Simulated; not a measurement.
Entries from a set of simulations; values are calculated unless marked as measured.

Ir(111) / 3.5 Å vacuum / Pt(111): current against voltage. The cell holds 22 atoms: 11 Ir and 11 Pt. Cell: a = 2.715 Å, b = 2.715 Å, c = 63.292 Å, α = 90.0°, β = 90.0°, γ = 120.0°. It derives from Ir and Pt. Regions: left lead, 11 atoms (11 Ir); right lead, 11 atoms (11 Pt). Vacuum lies along c. The calculation used plane-wave DFT, LDA, PAW files; density and current solved under bias between two reservoirs (Landauer), atoms on ideal sites; PAW set soft_1 (and 1 further level or step), with cutoff 420 eV, 8×8×1 k-mesh, Fermi-Dirac occupations, smearing width 0.1 eV, left face Ir(111), right face Pt(111), gap 3.5 A, plane to plane, PAW set soft 1 in one of its runs. The conductance at 0 V is 6.3e14 S/m². The current density at -1.6 V is -1.01e15 A/m² and the current density at -0.8 V is -6.03e14 A/m². The current density at 0.8 V is 3.84e14 A/m². The current density at 1.6 V is 7.45e14 A/m² and the voltage drop at 1.6 V is 1.39 V. It took 2 runs, 26 min in all on 4 threads of Arm Neoverse V1, shared host (the runs of this entry). The junction passes 7.5e14 A/m² at 1.6 V and has a conductance of 6.3e14 S/m² at 0 V. With 0.52 G0 per surface cell the junction passes 34 % of the leads' 1.5 channels, far from deep tunnelling. The program's warnings: xc potential rough in thin density. On every other k-point the current differs by up to 3.4 % (at 1.6 V), a sign, though no proof, that the mesh serves. Spin-orbit coupling is left out, which matters for Ir and Pt.

[Hosts, paths, dates, database ids (printed as entryN), source tags and the programs' standing remarks are cut or masked in the printed files.]
